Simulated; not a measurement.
# Photoemission of Si(111) with F on 75 % of the top atoms and H on the rest, part 2 of 2

Aim: core-level components, unfolded bands and work function of Si(111) with F on 75 % of the top atoms and H on the rest.

DFT, PBE, plane-wave PAW, default files, scalar-relativistic.

So far, gap on the k-mesh (eV): step 2 (relaxation) 1.03.

## Step 3: Bands by layer (continued)

The intensity has structure finer than the step of the table below, so its rows give means over 1 eV, whole bins alone (the curve runs from -26.4 to 1.44 eV). Peaks (eV: height): F K -5.3: 99.7; F K, E along x -5.3: 136; F K, E along y -5.3: 136; F K, E along z -7.1: 55.2; Si K-beta -1.8: 99.9.

Shapes are the site's partial DOS without matrix elements, which overweights lines from ligand s bands. Table of intensity by emission energy less the core level's binding energy, zero at the valence-band maximum; means over each step; 7 of 9 lines; values in % of the unpolarised maximum:

```csv
emission energy less the core level's binding energy (eV),F K,"F K, E along x","F K, E along y","F K, E along z",Si K-beta,"Si K-beta, E along x","Si K-beta, E along y"
-25,0.291,0.0528,0.0528,0.768,0.843,0.198,0.198
-24,0.310,0.0586,0.0586,0.812,0.888,0.217,0.217
-23,0.185,0.0654,0.0654,0.425,0.548,0.213,0.213
-22,0.135,0.0734,0.0734,0.257,0.381,0.225,0.225
-21,0.124,0.0831,0.0831,0.205,0.332,0.249,0.249
-20,0.128,0.0947,0.0947,0.195,0.332,0.284,0.284
-19,0.141,0.109,0.109,0.205,0.357,0.329,0.329
-18,0.161,0.127,0.127,0.230,0.404,0.388,0.388
-17,0.190,0.150,0.150,0.271,0.475,0.469,0.469
-16,0.230,0.179,0.179,0.332,0.579,0.581,0.581
-15,0.287,0.218,0.218,0.425,0.736,0.749,0.749
-14,0.373,0.272,0.272,0.575,0.997,1.02,1.02
-13,0.513,0.348,0.348,0.843,1.50,1.55,1.55
-12,0.794,0.464,0.464,1.45,2.85,2.95,2.95
-11,1.52,0.659,0.659,3.25,6.50,6.82,6.82
-10,3.32,1.03,1.03,7.91,11.9,12.8,12.8
-9,6.89,1.72,1.72,17.2,15.1,16.7,16.7
-8,12.5,3.39,3.39,30.9,15.2,16.3,16.3
-7,22.9,10.2,10.2,48.3,23.8,23.3,23.3
-6,43.8,48.6,48.6,34.3,29.7,29.2,29.2
-5,70.7,94.5,94.5,23.0,32.8,32.2,32.2
-4,16.3,19.3,19.3,10.2,54.2,51.1,51.1
-3,9.34,11.9,11.9,4.25,81.3,81.1,81.1
-2,7.34,9.52,9.52,2.99,95.6,97.3,97.3
-1,3.63,4.74,4.74,1.43,57.6,65.0,65.0
0,1.26,1.60,1.60,0.589,18.5,23.8,23.8
```

Sums over each group's atoms; left-over states aren't shared out by site. Site centres, by row:

```csv
group,element,shell,occupied states,centre of occupied part (eV),centre up to the window's top (eV)
adsorbate,F,2s,5.567,-23.38,-22.57
adsorbate,F,2p,16.77,-5.644,-5.416
adsorbate,H,1s,1.004,-4.666,-2.573
layer 1,Si,3s,4.469,-8.594,-5.385
layer 1,Si,3p,9.281,-5.049,-1.823
layer 2,Si,3s,4.784,-7.797,-5.242
layer 2,Si,3p,11.48,-3.557,-1.477
layer 3,Si,3s,4.739,-7.947,-5.002
layer 3,Si,3p,11.12,-3.771,-1.318
middle,Si,3s,4.732,-7.95,-4.891
middle,Si,3p,11.12,-3.763,-1.296
other layers,Si,3s,9.302,-8.088,-5.08
other layers,Si,3p,22.04,-3.727,-1.289
other layers,H,1s,4.165,-5.177,-3.002
```

Shapes are the site's partial DOS without matrix elements, which overweights lines from ligand s bands. Emission peaks, by row:

```csv
line,energy (eV),height (%)
F K,-6.987,24.69
F K,-5.287,100
F K,-1.737,7.831
"F K, E along x",-5.287,136.1
"F K, E along x",-2.937,13.04
"F K, E along x",-1.737,10.11
"F K, E along y",-5.287,136.1
"F K, E along y",-2.937,13.04
"F K, E along y",-1.737,10.11
"F K, E along z",-7.087,55.33
"F K, E along z",-1.787,3.294
Si K-beta,-9.037,15.4
Si K-beta,-6.137,29.83
Si K-beta,-1.787,100
"Si K-beta, E along x",-5.287,32.13
"Si K-beta, E along x",-2.237,100.6
"Si K-beta, E along y",-5.287,32.13
"Si K-beta, E along y",-2.237,100.6
"Si K-beta, E along z",-6.137,31.79
"Si K-beta, E along z",-3.887,65.48
"Si K-beta, E along z",-2.887,92.51
"Si K-beta, E along z",-1.737,105
"Si L2,3",-9.187,100
"Si L2,3",-7.537,54.83
"Si L2,3",-6.737,71.97
"Si L2,3",-4.137,27.29
"Si L2,3",-2.887,19.82
"Si L2,3",-2.287,17.44
"Si L2,3",-1.787,17.05
```

Recipe: projected DOS times atomic cross section and asymmetry factor (unpolarised light, 54.7° from the beam), occupied states only, Fermi edge at 20 K, a Lorentzian width of 0.1 eV growing by 0.08 eV per eV of binding energy, and a resolution of 0.45 eV. Each atom is damped by exp[−depth/(λ cos θ)], θ = 60° from the normal, λ from the universal curve. Curves are cut 10 eV under the photon energy, above any shell that the free atom's threshold puts out of reach, or at the lower edge of the window: 11.2 eV at 21.2 eV, 26.4 eV at 150 eV, 26.4 eV at 1486.7 eV and 26.4 eV at 5950 eV. Matrix elements of the solid and inelastic losses aren't modelled, nor non-dipole terms, which matter above 3 keV.

How the area divides among the shells (%):

```csv
shell,21.2 eV,150 eV,1486.7 eV,5950 eV
F 2s,0.0,20.1,33.1,27.9
F 2p,80.0,59.3,9.4,2.1
H 1s,7.7,0.2,0.0,0.0
Si 3s,3.3,7.0,41.5,63.3
Si 3p,9.0,13.4,15.9,6.7
```

Cross sections used, in Mb an electron:

```csv
shell,21.2 eV,150 eV,1486.7 eV,5950 eV
F 2s,-,0.17,0.0014,3.0e-5
F 2p,2.0,0.16,1.3e-4,6.9e-7
H 1s,1.9,0.0055,3.0e-6,2.7e-8
Si 3s,0.13,0.041,5.3e-4,1.6e-5
Si 3p,0.15,0.034,8.8e-5,7.5e-7
```

Regions along c: top from 13.9 to 21.2 Å, middle from 10.3 to 13.9 Å, bottom from 3.0 to 10.3 Å.

States with weight above 0.08 nearest the zero at Γ of the zone, within the window kept, -7.5 to 4.9 eV (levels that the program groups as degenerate share a row):

```csv
E (eV),"weight, total","weight, top","weight, middle","weight, bottom"
-1.92,0.15,0.04,0.05,0.05
-1.53,0.82,0.19,0.33,0.30
-0.91,1.99,0.24,1.25,0.50
-0.44,1.98,0.72,0.18,1.08
0.00,1.98,0.91,0.68,0.39
1.58,0.64,0.41,0.17,0.06
1.80,0.49,0.06,0.26,0.17
2.02,0.81,0.30,0.18,0.33
2.36,0.97,0.07,0.47,0.43
3.05,0.26,0.05,0.13,0.08
```

The largest force component on a free atom is 0.012 eV/Å, so the atoms are at rest for these settings too.

## Step 4: Core holes

XPS shifts tell sites apart. Each chosen atom gets a core hole in a self-consistent pass of its own.

Input file input.yaml:

```yaml
crystal:
  lattice:
    - [7.6791796437, 0.0, 0.0]
    - [3.8395898218, 6.6503646517, 0.0]
    - [0.0, 0.0, 24.1437769138]
  atoms:
    - { symbol: F, position: [-0.0007259084, -0.0007259084, 0.7104557693] }
    - { symbol: F, position: [0.5014518168, -0.0007259084, 0.7104557693] }
    - { symbol: F_h, position: [-0.0007259084, 0.5014518168, 0.7104557693] }
    - { symbol: H, position: [0.5, 0.5, 0.7066436] }
    - { symbol: Si_h, position: [8.73836e-05, 8.73836e-05, 0.6431147911] }
    - { symbol: Si, position: [0.4998252327, 8.73836e-05, 0.6431147911] }
    - { symbol: Si, position: [8.73836e-05, 0.4998252327, 0.6431147911] }
    - { symbol: Si_h, position: [0.5, 0.5, 0.6446266564] }
    - { symbol: Si_h, position: [0.8318465236, 0.3340767382, 0.6117752062] }
    - { symbol: Si, position: [0.3340767382, 0.3340767382, 0.6117752062] }
    - { symbol: Si, position: [0.8333333333, 0.8333333333, 0.6114140672] }
    - { symbol: Si, position: [0.3340767382, 0.8318465236, 0.6117752062] }
    - { symbol: Si, position: [0.8336710019, 0.3331644991, 0.5137907834] }
    - { symbol: Si, position: [0.3331644991, 0.3331644991, 0.5137907834] }
    - { symbol: Si, position: [0.8333333333, 0.8333333333, 0.5133806996] }
    - { symbol: Si, position: [0.3331644991, 0.8336710019, 0.5137907834] }
    - { symbol: Si_h, position: [0.1666666667, 0.1666666667, 0.4806057891] }
    - { symbol: Si, position: [0.6664915622, 0.1670168756, 0.4806382749] }
    - { symbol: Si, position: [0.1670168756, 0.6664915622, 0.4806382749] }
    - { symbol: Si, position: [0.6664915622, 0.6664915622, 0.4806382749] }
    - { symbol: Si, position: [0.1666666667, 0.1666666667, 0.382862757] }
    - { symbol: Si, position: [0.6666666667, 0.1666666667, 0.382862757] }
    - { symbol: Si, position: [0.1666666667, 0.6666666667, 0.382862757] }
    - { symbol: Si, position: [0.6666666667, 0.6666666667, 0.382862757] }
    - { symbol: Si, position: [0.0, 0.0, 0.350400852] }
    - { symbol: Si, position: [0.5, 0.0, 0.350400852] }
    - { symbol: Si, position: [0.0, 0.5, 0.350400852] }
    - { symbol: Si, position: [0.5, 0.5, 0.350400852] }
    - { symbol: H, position: [0.0, 0.0, 0.289929783] }
    - { symbol: H, position: [0.5, 0.0, 0.289929783] }
    - { symbol: H, position: [0.0, 0.5, 0.289929783] }
    - { symbol: H, position: [0.5, 0.5, 0.289929783] }
kpoints:
  mp_grid: { grid: [3, 3, 1] }
scf:
  occupations: { method: fermi_dirac, width: 0.02 }
  n_extra_bands: 23
hamiltonian:
  xc: pbe
  pseudopotentials: { kind: paw }
output:
  forces: true
  write_potential: true
  volumetric_format: []
  core_levels:
    shells: { F_h: "1s", Si_h: "2p" }
    counted_from: conduction_bottom
    add_spin: always
efield:
  axis: 3
  dipole_correction: true
```

The run is started by

```bash
dft run input.yaml --threads 4 --pin off --max-ram 11264MiB --backend cpu --events-out ev --progress --plain --runs-dir out
```

Wall time 5.4 min (4 threads of Arm Neoverse V1, shared host); peak memory 2.8 GiB; 21 min of CPU time.

This step gave:

| Property | Result |
| --- | --- |
| Fermi energy | -0.06174 eV |
| symmetry operations | 1 |

Each level is the free energy with the hole less that without it. The electron stays in the lowest empty state, so these are excitation energies, not binding energies. The hole's nearest image is 7.7 Å away.

```csv
atom,region,shell,level (eV),shift (eV),j lines (eV),doubts
F3,adsorbate,1s,684.83,-,-,stability check not made
Si5,layer 1,2p,100.73,+0.82,101.14 / 100.52,-
Si8,layer 1,2p,99.98,+0.08,100.39 / 99.78,-
Si9,layer 2,2p,99.82,-0.09,100.23 / 99.62,-
Si17,middle,2p,99.91,+0.00,100.32 / 99.70,-
```

Levels of p, d and f shells are means over their two j lines, weighted by degeneracy; the splitting comes from the atom's own solve. Shifts count from the last listed atom of each element. With the electron kept in the cell, its attraction to the hole differs by site and enters these shifts.

The Si 2p lines of the listed atoms alone (other atoms of the cell aren't counted), as Gaussians 0.8 eV wide, no depth weighting. The intensity by Si 2p level; read off at these points:

```csv
Si 2p level (eV),intensity (%)
98.20,0.00718
98.40,0.0743
98.60,0.554
98.80,2.94
99.00,11.2
99.20,30.6
99.40,60.5
99.60,88.3
99.80,99.8
99.84,100.0
100.00,96.6
100.20,89.9
100.40,81.4
100.60,66.0
100.80,46.4
101.00,30.4
101.20,20.0
101.40,12.1
101.60,5.96
101.80,2.18
102.00,0.576
102.20,0.108
102.40,0.0144
102.60,0.00135
```

## Step 5: Summary of results

| Quantity | Value |
| --- | --- |
| ionisation potential | 6.15 eV (upper face; lower face 4.59 eV) |
| electron affinity (Kohn–Sham) | 5.12 eV (slab's lowest empty level against the upper vacuum) |
| Si core shifts among the listed atoms, from the last listed one | -0.09 to +0.82 eV |

The valence top of Si(111) with F on 75 % of the top atoms and H on the rest lies 6.15 eV (upper face; lower face 4.59 eV) below the vacuum and the lowest empty level 5.12 eV below the vacuum of the upper face. Only the strongest levels a point were stored, too few to count surface states. The upper face's value lies 1.56 eV above that of the hydrogen-covered lower face; the difference is the dipole step of the groups. Core shifts: Si -0.09 to +0.82 eV. Among the sites run, the most bound Si 2p level is that of Si5 (layer 1), bonded to 3 Si and 1 F; the least bound, 0.91 eV shallower, that of Si9 (layer 2), bonded to 4 Si. That is the order that electronegative neighbours give as a rule, though screening of the hole enters too. These are excitation energies with the electron kept in the cell, so its attraction to the hole, which differs by site, enters the order. At 21.2 eV the valence spectrum has its highest listed peaks within 10.8 eV at 5.3 eV (F 2p) and 6.9 eV (F 2p). At 1486.7 eV the valence spectrum has its highest listed peaks within 13 eV at 1.8 eV (Si 3p), 2.9 eV (Si 3p), 5.3 eV (F 2p), 6.8 eV (Si 3s) and 9.2 eV (Si 3s), and the deeper F 2s line at 24.4 eV is higher still. The shell named is the one with most of the intensity, cross sections included, not always the one with most states there. In the main run, from 1486.7 eV towards hard X-rays the Si 3s share grows by 22 points, as its cross section falls more slowly with photon energy than those of the shells it gains on. The spectra rest on a 3×3×1 mesh, so closely spaced maxima can be ripples of the mesh. The slab's own atoms span 7.1 Å, so bulk bands appear as a few quantum-well levels, and states of the two faces can mix. The affinity uses the Kohn–Sham gap, which is too small, so the true affinity is lower and the true ionisation potential usually higher.

[Logs are printed without paths, hosts, clocks, repeated set-up lines and the standing remarks that a program may print on its own settings, such as how far it seeks lower states.]

[Hosts, paths, dates, database ids (printed as entryN), source tags and the programs' standing remarks are cut or masked in the printed files.]

[Maps of the electrostatic potential energy from the program leave out the sawtooth potential of an applied field or a dipole correction, so their vacuum need not be flat; work functions include it.]
